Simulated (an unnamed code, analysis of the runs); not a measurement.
# linear Ir chain: one bond drawn out, part 2 of 3

How fast does the current decay across a gap in a linear Ir chain?

unnamed code; DFT PBE, plane waves, PAW; relaxation of a chain's period (the session's first sound run).

So far, conductance of the junction (G₀): step 4 (transmission between the leads, stretch of the bond -0.2 Å …) 4.64; step 5 (stretch of the bond 0.3 Å) 4.30.

## Step 7: The open system, stretch of the bond 0.7 Å, k-mesh 1×1×5

This step: DFT PBE, plane waves, PAW; transmission of a junction in a chain (unnamed code).

The bond is now opened by 0.7 Å, the other bonds kept.

The cell differs from the one that the last finished run ended in (c 27.696 → 28.096 Å).

The input, input.yaml:

```yaml
crystal:
  lattice:
    - [7.5, 0.0, 0.0]
    - [0.0, 7.5, 0.0]
    - [0.0, 0.0, 28.096004876]
  atoms:
    - { symbol: Ir, position: [0.5, 0.5, 0.0], spin: 0.46 }
    - { symbol: Ir, position: [0.5, 0.5, 0.081257119], spin: 0.46 }
    - { symbol: Ir, position: [0.5, 0.5, 0.162514238], spin: 0.46 }
    - { symbol: Ir, position: [0.5, 0.5, 0.243771356], spin: 0.46 }
    - { symbol: Ir, position: [0.5, 0.5, 0.325028475], spin: 0.46 }
    - { symbol: Ir, position: [0.5, 0.5, 0.406285594], spin: 0.46 }
    - { symbol: Ir, position: [0.5, 0.5, 0.512457287], spin: 0.46 }
    - { symbol: Ir, position: [0.5, 0.5, 0.593714406], spin: 0.46 }
    - { symbol: Ir, position: [0.5, 0.5, 0.674971525], spin: 0.46 }
    - { symbol: Ir, position: [0.5, 0.5, 0.756228644], spin: 0.46 }
    - { symbol: Ir, position: [0.5, 0.5, 0.837485762], spin: 0.46 }
    - { symbol: Ir, position: [0.5, 0.5, 0.918742881], spin: 0.46 }
magnetization:
  spin_polarized: true
kpoints:
  mp_grid: { grid: [1, 1, 5] }
scf:
  occupations: { method: fermi_dirac, width: 0.05 }
hamiltonian:
  xc: pbe
output:
  transmission:
    e_range: [-2, 2]
    de: 0.035
    kmesh: [1, 1]
    reduced_basis: true
    leads: [[11, 0]]
  dos: { projected: true, e_range: [-4, 3] }
  write_potential: true
  write_density: true
  volumetric_format: npy
```

Started as:

```
$ dft run input.yaml --threads 4 --pin off --max-ram 8192MiB --backend cpu --events-out ev --progress --plain --runs-dir out
```

The job ended after 1.8 min (4 threads of AMD EPYC 7R43, shared host; peak memory 3.7 GiB).

The conductance is 2.64 G₀, with 4 spin-up and 6 spin-down channels open in the lead. The conductance is 0.61 times that of the last run that gave one. The lead's Hamiltonian steps by 137.1 meV, which the program calls too much for a lead. The largest term of the program's error estimate is 17 %.

## Step 8: Transmission between the leads, stretch of the bond 1.2 Å, k-mesh 1×1×5

The bond is now opened by 1.2 Å, the other bonds kept.

The cell differs from the one that the last finished run ended in (c 28.096 → 28.596 Å).

input.yaml, the sections that differ from step 7:

```yaml
crystal:
  lattice:
    - [7.5, 0.0, 0.0]
    - [0.0, 7.5, 0.0]
    - [0.0, 0.0, 28.596004876]
  atoms:
    - { symbol: Ir, position: [0.5, 0.5, 0.0], spin: 0.46 }
    - { symbol: Ir, position: [0.5, 0.5, 0.079836341], spin: 0.46 }
    - { symbol: Ir, position: [0.5, 0.5, 0.159672683], spin: 0.46 }
    - { symbol: Ir, position: [0.5, 0.5, 0.239509024], spin: 0.46 }
    - { symbol: Ir, position: [0.5, 0.5, 0.319345365], spin: 0.46 }
    - { symbol: Ir, position: [0.5, 0.5, 0.399181707], spin: 0.46 }
    - { symbol: Ir, position: [0.5, 0.5, 0.520981952], spin: 0.46 }
    - { symbol: Ir, position: [0.5, 0.5, 0.600818293], spin: 0.46 }
    - { symbol: Ir, position: [0.5, 0.5, 0.680654635], spin: 0.46 }
    - { symbol: Ir, position: [0.5, 0.5, 0.760490976], spin: 0.46 }
    - { symbol: Ir, position: [0.5, 0.5, 0.840327317], spin: 0.46 }
    - { symbol: Ir, position: [0.5, 0.5, 0.920163659], spin: 0.46 }
# magnetization, kpoints, scf, hamiltonian, output: as in step 7
```

Elapsed: 4.8 min, on 4 threads; peak memory 5.1 GiB.

Table of transmission by energy, zero at the Fermi level:

| energy (eV) | spin up | spin down |
| --- | --- | --- |
| -2.00 | 0.950 | 0.327 |
| -1.90 | 0.809 | 0.384 |
| -1.79 | 0.637 | 0.383 |
| -1.69 | 0.624 | 0.394 |
| -1.65 | 0.800 | 0.402 |
| -1.58 | 0.619 | 0.423 |
| -1.48 | 0.685 | 0.467 |
| -1.37 | 0.796 | 0.522 |
| -1.23 | 0.996 | 0.601 |
| -1.12 | 1.04 | 0.637 |
| -1.02 | 1.08 | 0.658 |
| -0.92 | 1.16 | 0.673 |
| -0.84 | 1.26 | 0.685 |
| -0.81 | 1.16 | 0.692 |
| -0.70 | 1.05 | 0.718 |
| -0.60 | 1.05 | 0.756 |
| -0.49 | 1.05 | 0.806 |
| -0.39 | 1.04 | 0.861 |
| -0.28 | 0.999 | 0.911 |
| -0.18 | 0.980 | 0.977 |
| -0.07 | 0.968 | 1.13 |
| -0.01 | 0.963 | 1.14 |
| 0.07 | 0.960 | 1.20 |
| 0.17 | 0.960 | 1.40 |
| 0.28 | 0.966 | 1.12 |
| 0.38 | 0.977 | 1.20 |
| 0.48 | 0.984 | 1.25 |
| 0.59 | 0.989 | 1.25 |
| 0.69 | 1.00 | 1.22 |
| 0.80 | 1.02 | 1.18 |
| 0.91 | 1.03 | 1.15 |
| 1.01 | 1.04 | 1.13 |
| 1.08 | 1.04 | 1.13 |
| 1.11 | 1.04 | 1.07 |
| 1.22 | 1.04 | 1.08 |
| 1.36 | 1.01 | 1.09 |
| 1.47 | 0.991 | 1.10 |
| 1.57 | 0.967 | 1.12 |
| 1.68 | 0.943 | 1.14 |
| 1.78 | 0.923 | 1.16 |
| 1.89 | 0.906 | 1.18 |
| 1.99 | 0.891 | 1.17 |

The conductance is 1.06 G₀, with 4 spin-up and 6 spin-down channels open in the lead. The conductance is 0.40 times that of the last run that gave one. The lead's Hamiltonian steps by 155.1 meV, which the program calls too much for a lead. The largest term of the program's error estimate is 5 %.

## Step 9: The open system, stretch of the bond 1.8 Å, k-mesh 1×1×5

The bond is now opened by 1.8 Å, the other bonds kept.

The cell differs from the one that the last finished run ended in (c 28.596 → 29.196 Å).

The input, input.yaml:

```yaml
crystal:
  lattice:
    - [7.5, 0.0, 0.0]
    - [0.0, 7.5, 0.0]
    - [0.0, 0.0, 29.196004876]
  atoms:
    - { symbol: Ir, position: [0.5, 0.5, 0.0], spin: 0.46 }
    - { symbol: Ir, position: [0.5, 0.5, 0.078195644], spin: 0.46 }
    - { symbol: Ir, position: [0.5, 0.5, 0.156391288], spin: 0.46 }
    - { symbol: Ir, position: [0.5, 0.5, 0.234586932], spin: 0.46 }
    - { symbol: Ir, position: [0.5, 0.5, 0.312782576], spin: 0.46 }
    - { symbol: Ir, position: [0.5, 0.5, 0.39097822], spin: 0.46 }
    - { symbol: Ir, position: [0.5, 0.5, 0.530826135], spin: 0.46 }
    - { symbol: Ir, position: [0.5, 0.5, 0.60902178], spin: 0.46 }
    - { symbol: Ir, position: [0.5, 0.5, 0.687217424], spin: 0.46 }
    - { symbol: Ir, position: [0.5, 0.5, 0.765413068], spin: 0.46 }
    - { symbol: Ir, position: [0.5, 0.5, 0.843608712], spin: 0.46 }
    - { symbol: Ir, position: [0.5, 0.5, 0.921804356], spin: 0.46 }
magnetization:
  spin_polarized: true
kpoints:
  mp_grid: { grid: [1, 1, 5] }
scf:
  occupations: { method: fermi_dirac, width: 0.05 }
hamiltonian:
  xc: pbe
output:
  transmission:
    e_range: [-2, 2]
    de: 0.035
    kmesh: [1, 1]
    reduced_basis: true
    leads: [[11, 0]]
  dos: { projected: true, e_range: [-4, 3] }
  write_potential: true
  write_density: true
  volumetric_format: npy
  elf: true
```

Wall time 4.7 min (4 threads); peak memory 5.2 GiB; 18 min of CPU time.

The conductance is 0.429 G₀, with 4 spin-up and 6 spin-down channels open in the lead. The conductance is 0.41 times that of the last run that gave one. The lead's Hamiltonian steps by 159.4 meV, which the program calls too much for a lead.

## Step 10: Landauer integrals

This step: Landauer integrals over the computed T(E), interpolated linearly between its energies (analysis of the runs above).

Numbers from this step:

```
conductance at 300 K, interpolated from T(E) : 0.4293 G₀
thermopower at 300 K                         : -1.866 μV/K
Lorenz number over L0                        : 1.006
spin polarisation of the transmission        : 5.257 %
```

T(E) held rigid; rough near sharp steps of T(E). Conductance at 300 K against shift of the leads' level:

| shift of the leads' level (eV) | conductance at 300 K (G₀) |
| --- | --- |
| -1.6 | 0.141 |
| -1.4 | 0.189 |
| -1.2 | 0.261 |
| -1.0 | 0.293 |
| -0.8 | 0.309 |
| -0.6 | 0.335 |
| -0.4 | 0.376 |
| -0.2 | 0.404 |
| 0.0 | 0.429 |
| 0.2 | 0.462 |
| 0.4 | 0.480 |
| 0.6 | 0.505 |
| 0.8 | 0.514 |
| 1.0 | 0.528 |
| 1.2 | 0.537 |
| 1.4 | 0.570 |
| 1.6 | 0.608 |

T(E) held rigid; rough near sharp steps of T(E). Table of thermopower at 300 K by shift of the leads' level:

| shift of the leads' level (eV) | thermopower at 300 K (μV/K) |
| --- | --- |
| -1.6 | -4.24 |
| -1.4 | -13.8 |
| -1.2 | -7.51 |
| -1.0 | -2.38 |
| -0.8 | -0.514 |
| -0.6 | -4.52 |
| -0.4 | -3.41 |
| -0.2 | -2.53 |
| 0.0 | -1.87 |
| 0.2 | 0.220 |
| 0.4 | -2.73 |
| 0.6 | -0.936 |
| 0.8 | -0.748 |
| 1.0 | -0.620 |
| 1.2 | -2.06 |
| 1.4 | -2.22 |
| 1.6 | -2.44 |

The two levels move by half the bias each and T(E) is held rigid. Current from the zero-bias T(E) against bias:

| bias (V) | current from the zero-bias T(E) (μA) |
| --- | --- |
| 0.000 | 0 |
| 0.100 | 3.33 |
| 0.200 | 6.68 |
| 0.300 | 10.0 |
| 0.400 | 13.4 |
| 0.500 | 16.7 |
| 0.600 | 20.1 |
| 0.700 | 23.4 |
| 0.800 | 26.7 |
| 0.900 | 30.0 |
| 1.000 | 33.3 |
| 1.100 | 36.6 |
| 1.200 | 39.9 |
| 1.300 | 43.1 |
| 1.400 | 46.3 |
| 1.500 | 49.5 |
| 1.600 | 52.7 |
| 1.700 | 55.9 |
| 1.800 | 59.1 |
| 1.900 | 62.3 |
| 2.000 | 65.5 |

The thermopower is -1.87 μV/K. The Lorenz ratio is 1.01, where the Wiedemann-Franz law gives 1. Moving the level by up to 0.1 eV either way gives -3.9 to -1.8 μV/K.

## Step 11: The open system, stretch of the bond 2.5 Å, k-mesh 1×1×5

This step: DFT PBE, plane waves, PAW; transmission of a junction in a chain (unnamed code).

The bond is now opened by 2.5 Å, the other bonds kept.

The cell differs from the one that the last finished run ended in (c 29.196 → 29.896 Å).

The input, input.yaml:

```yaml
crystal:
  lattice:
    - [7.5, 0.0, 0.0]
    - [0.0, 7.5, 0.0]
    - [0.0, 0.0, 29.896004876]
  atoms:
    - { symbol: Ir, position: [0.5, 0.5, 0.0], spin: 0.46 }
    - { symbol: Ir, position: [0.5, 0.5, 0.076364732], spin: 0.46 }
    - { symbol: Ir, position: [0.5, 0.5, 0.152729464], spin: 0.46 }
    - { symbol: Ir, position: [0.5, 0.5, 0.229094197], spin: 0.46 }
    - { symbol: Ir, position: [0.5, 0.5, 0.305458929], spin: 0.46 }
    - { symbol: Ir, position: [0.5, 0.5, 0.381823661], spin: 0.46 }
    - { symbol: Ir, position: [0.5, 0.5, 0.541811607], spin: 0.46 }
    - { symbol: Ir, position: [0.5, 0.5, 0.618176339], spin: 0.46 }
    - { symbol: Ir, position: [0.5, 0.5, 0.694541071], spin: 0.46 }
    - { symbol: Ir, position: [0.5, 0.5, 0.770905803], spin: 0.46 }
    - { symbol: Ir, position: [0.5, 0.5, 0.847270536], spin: 0.46 }
    - { symbol: Ir, position: [0.5, 0.5, 0.923635268], spin: 0.46 }
magnetization:
  spin_polarized: true
kpoints:
  mp_grid: { grid: [1, 1, 5] }
scf:
  occupations: { method: fermi_dirac, width: 0.05 }
hamiltonian:
  xc: pbe
output:
  transmission:
    e_range: [-2, 2]
    de: 0.035
    kmesh: [1, 1]
    reduced_basis: true
    leads: [[11, 0]]
  dos: { projected: true, e_range: [-4, 3] }
  write_potential: true
  write_density: true
  volumetric_format: npy
```

Elapsed: 3.8 min, on 4 threads; peak memory 3.9 GiB; 14 min of CPU time.

Table of transmission by energy, zero at the Fermi level:

| energy (eV) | spin up | spin down |
| --- | --- | --- |
| -2.00 | 0.0779 | 0.0107 |
| -1.90 | 0.0516 | 0.0143 |
| -1.79 | 0.0338 | 0.0156 |
| -1.69 | 0.0300 | 0.0169 |
| -1.58 | 0.0320 | 0.0190 |
| -1.48 | 0.0390 | 0.0226 |
| -1.37 | 0.0509 | 0.0280 |
| -1.23 | 0.0695 | 0.0370 |
| -1.12 | 0.0779 | 0.0427 |
| -1.02 | 0.0817 | 0.0462 |
| -0.92 | 0.0840 | 0.0483 |
| -0.81 | 0.0878 | 0.0509 |
| -0.70 | 0.0918 | 0.0553 |
| -0.60 | 0.100 | 0.0621 |
| -0.49 | 0.109 | 0.0713 |
| -0.39 | 0.115 | 0.0818 |
| -0.28 | 0.118 | 0.0920 |
| -0.18 | 0.120 | 0.101 |
| -0.07 | 0.123 | 0.109 |
| -0.01 | 0.125 | 0.113 |
| 0.07 | 0.128 | 0.117 |
| 0.17 | 0.132 | 0.128 |
| 0.28 | 0.137 | 0.133 |
| 0.38 | 0.141 | 0.145 |
| 0.48 | 0.146 | 0.156 |
| 0.59 | 0.152 | 0.162 |
| 0.69 | 0.159 | 0.163 |
| 0.80 | 0.166 | 0.164 |
| 0.91 | 0.174 | 0.168 |
| 1.01 | 0.183 | 0.174 |
| 1.11 | 0.192 | 0.162 |
| 1.22 | 0.201 | 0.180 |
| 1.36 | 0.215 | 0.203 |
| 1.47 | 0.226 | 0.223 |
| 1.57 | 0.238 | 0.246 |
| 1.68 | 0.253 | 0.271 |
| 1.78 | 0.269 | 0.299 |
| 1.89 | 0.288 | 0.330 |
| 1.99 | 0.309 | 0.361 |

The conductance is 0.119 G₀, with 4 spin-up and 6 spin-down channels open in the lead. The conductance is 0.28 times that of the last run that gave one. The lead's Hamiltonian steps by 156.5 meV, which the program calls too much for a lead. The largest term of the program's error estimate is 7 %.

## Step 12: Transmission, stretch of the bond 3.3 Å, k-mesh 1×1×4

The bond is now opened by 3.3 Å, the other bonds kept.

The cell differs from the one that the last finished run ended in (c 29.896 → 30.696 Å).

input.yaml, the sections that differ from step 11:

```yaml
crystal:
  lattice:
    - [7.5, 0.0, 0.0]
    - [0.0, 7.5, 0.0]
    - [0.0, 0.0, 30.696004876]
  atoms:
    - { symbol: Ir, position: [0.5, 0.5, 0.0], spin: 0.46 }
    - { symbol: Ir, position: [0.5, 0.5, 0.074374513], spin: 0.46 }
    - { symbol: Ir, position: [0.5, 0.5, 0.148749026], spin: 0.46 }
    - { symbol: Ir, position: [0.5, 0.5, 0.223123538], spin: 0.46 }
    - { symbol: Ir, position: [0.5, 0.5, 0.297498051], spin: 0.46 }
    - { symbol: Ir, position: [0.5, 0.5, 0.371872564], spin: 0.46 }
    - { symbol: Ir, position: [0.5, 0.5, 0.553752923], spin: 0.46 }
    - { symbol: Ir, position: [0.5, 0.5, 0.628127436], spin: 0.46 }
    - { symbol: Ir, position: [0.5, 0.5, 0.702501949], spin: 0.46 }
    - { symbol: Ir, position: [0.5, 0.5, 0.776876462], spin: 0.46 }
    - { symbol: Ir, position: [0.5, 0.5, 0.851250974], spin: 0.46 }
    - { symbol: Ir, position: [0.5, 0.5, 0.925625487], spin: 0.46 }
kpoints:
  mp_grid: { grid: [1, 1, 4] }
# magnetization, scf, hamiltonian, output: as in step 11
```

The job ended after 10 min (4 threads; peak memory 5.2 GiB).

The conductance is 0.0225 G₀, with 4 spin-up and 6 spin-down channels open in the lead. The conductance is 0.19 times that of the last run that gave one. The lead's Hamiltonian steps by 154.5 meV, which the program calls too much for a lead. The largest term of the program's error estimate is 10 %.

## Step 13: Transmission between the leads, stretch of the bond 4.2 Å, k-mesh 1×1×4

The bond is now opened by 4.2 Å, the other bonds kept.

The cell differs from the one that the last finished run ended in (c 30.696 → 31.596 Å).

input.yaml, the sections that differ from step 12:

```yaml
crystal:
  lattice:
    - [7.5, 0.0, 0.0]
    - [0.0, 7.5, 0.0]
    - [0.0, 0.0, 31.596004876]
  atoms:
    - { symbol: Ir, position: [0.5, 0.5, 0.0], spin: 0.46 }
    - { symbol: Ir, position: [0.5, 0.5, 0.072255983], spin: 0.46 }
    - { symbol: Ir, position: [0.5, 0.5, 0.144511967], spin: 0.46 }
    - { symbol: Ir, position: [0.5, 0.5, 0.21676795], spin: 0.46 }
    - { symbol: Ir, position: [0.5, 0.5, 0.289023934], spin: 0.46 }
    - { symbol: Ir, position: [0.5, 0.5, 0.361279917], spin: 0.46 }
    - { symbol: Ir, position: [0.5, 0.5, 0.566464099], spin: 0.46 }
    - { symbol: Ir, position: [0.5, 0.5, 0.638720083], spin: 0.46 }
    - { symbol: Ir, position: [0.5, 0.5, 0.710976066], spin: 0.46 }
    - { symbol: Ir, position: [0.5, 0.5, 0.78323205], spin: 0.46 }
    - { symbol: Ir, position: [0.5, 0.5, 0.855488033], spin: 0.46 }
    - { symbol: Ir, position: [0.5, 0.5, 0.927744017], spin: 0.46 }
# magnetization, kpoints, scf, hamiltonian, output: as in step 12
```

The job ended after 4.3 min (4 threads; peak memory 4.1 GiB; 16 min of CPU time).

The conductance is 0.00313 G₀, with 4 spin-up and 6 spin-down channels open in the lead. The conductance is 0.14 times that of the last run that gave one. The lead's Hamiltonian steps by 154.1 meV, which the program calls too much for a lead. The largest term of the program's error estimate is 14 %.

## Step 14: The series together

Times are for 4 threads of AMD EPYC 7R43, shared host. Results by setting:

| no. | stretch of the bond (Å) | conductance at 300 K (G₀) | time | memory (GiB) |
| --- | --- | --- | --- | --- |
| 1 | -0.2 | 4.644 | 98 s | 3.6 |
| 2 | 0.3 | 4.298 | 83 s | 3.7 |
| 3 | 0.7 | 2.635 | 1.8 min | 3.7 |
| 4 | 1.2 | 1.059 | 4.8 min | 5.1 |
| 5 | 1.8 | 0.4292 | 4.7 min | 5.2 |
| 6 | 2.5 | 0.1193 | 3.8 min | 3.9 |
| 7 | 3.3 | 0.02249 | 10 min | 5.2 |
| 8 | 4.2 | 0.003125 | 4.3 min | 4.1 |

The runs together, line spin up. The transmission, spin up by energy, zero at the Fermi level:

| energy (eV) | -0.2 | 0.3 | 1.2 | 1.8 | 3.3 | 4.2 |
| --- | --- | --- | --- | --- | --- | --- |
| -2.000 | 3.52 | 2.88 | 0.950 | 0.386 | 0.0102 | 9.6e-4 |
| -1.790 | 3.64 | 3.00 | 0.637 | 0.189 | 0.00430 | 4.1e-4 |
| -1.685 | 5.45 | 4.10 | 0.624 | 0.170 | 0.00383 | 3.7e-4 |
| -1.650 | 5.23 | 4.96 | 0.800 | 0.192 | 0.00397 | 3.8e-4 |
| -1.615 | 4.78 | 4.96 | 0.627 | 0.173 | 0.00401 | 3.9e-4 |
| -1.405 | 4.61 | 3.63 | 0.754 | 0.236 | 0.00646 | 6.7e-4 |
| -1.195 | 5.52 | 4.63 | 1.01 | 0.342 | 0.0107 | 0.00117 |
| -0.985 | 5.54 | 4.86 | 1.10 | 0.375 | 0.0126 | 0.00142 |
| -0.845 | 5.77 | 5.49 | 1.26 | 0.402 | 0.0135 | 0.00156 |
| -0.810 | 5.79 | 5.51 | 1.16 | 0.391 | 0.0137 | 0.00161 |
| -0.775 | 5.79 | 5.48 | 1.08 | 0.384 | 0.0140 | 0.00166 |
| -0.600 | 4.83 | 3.91 | 1.05 | 0.408 | 0.0168 | 0.00210 |
| -0.390 | 5.79 | 4.77 | 1.04 | 0.439 | 0.0201 | 0.00261 |
| -0.215 | 3.72 | 3.33 | 0.986 | 0.443 | 0.0214 | 0.00285 |
| -0.005 | 3.57 | 3.09 | 0.963 | 0.450 | 0.0232 | 0.00320 |
| 0.205 | 3.47 | 3.01 | 0.962 | 0.463 | 0.0257 | 0.00371 |
| 0.415 | 3.54 | 3.12 | 0.980 | 0.479 | 0.0288 | 0.00435 |
| 0.590 | 3.61 | 2.80 | 0.989 | 0.494 | 0.0317 | 0.00495 |
| 0.800 | 2.81 | 2.60 | 1.02 | 0.515 | 0.0364 | 0.00600 |
| 1.010 | 2.83 | 2.63 | 1.04 | 0.538 | 0.0426 | 0.00744 |
| 1.185 | 2.83 | 2.62 | 1.04 | 0.554 | 0.0486 | 0.00897 |
| 1.395 | 2.81 | 2.55 | 1.01 | 0.568 | 0.0576 | 0.0114 |
| 1.605 | 2.71 | 2.35 | 0.959 | 0.584 | 0.0694 | 0.0148 |
| 1.815 | 2.36 | 1.92 | 0.917 | 0.607 | 0.0855 | 0.0196 |

## Step 15: The trend

This step: exponential fit of the tunnelling conductance (analysis of the runs above).

A straight line through the logarithm tests for exponential decay.

Conductance of the junction against stretch of one bond:

| stretch of one bond (Å) | conductance of the junction (G₀) |
| --- | --- |
| 1.800 | 0.429 |
| 2.500 | 0.119 |
| 3.300 | 0.0225 |
| 4.200 | 0.00313 |

Least-squares line through the logarithm of the conductance of the junction (ln values against stretch of one bond). The fit:

| slope | intercept | r.m.s. residual | points |
| --- | --- | --- | --- |
| -2.059 | 2.94 | 0.07103 | 4 |

By hand, from the two widest gaps: β = ln(0.0225 / 0.00313) / 0.9 Å = 2.19 per Å. With G ∝ exp(−2κd), κ = 1.097 Å⁻¹, and a flat barrier of ħ²κ²/2m = 3.81 eV·Å² × κ² = 4.58 eV would give it.

(Part 2 of 3 ends here.)

[Logs are printed without paths, hosts, clocks, repeated set-up lines and the standing remarks that a program may print on its own settings, such as how far it seeks lower states.]

[Hosts, paths, dates, database ids (printed as entryN), source tags and the programs' standing remarks are cut or masked in the printed files.]
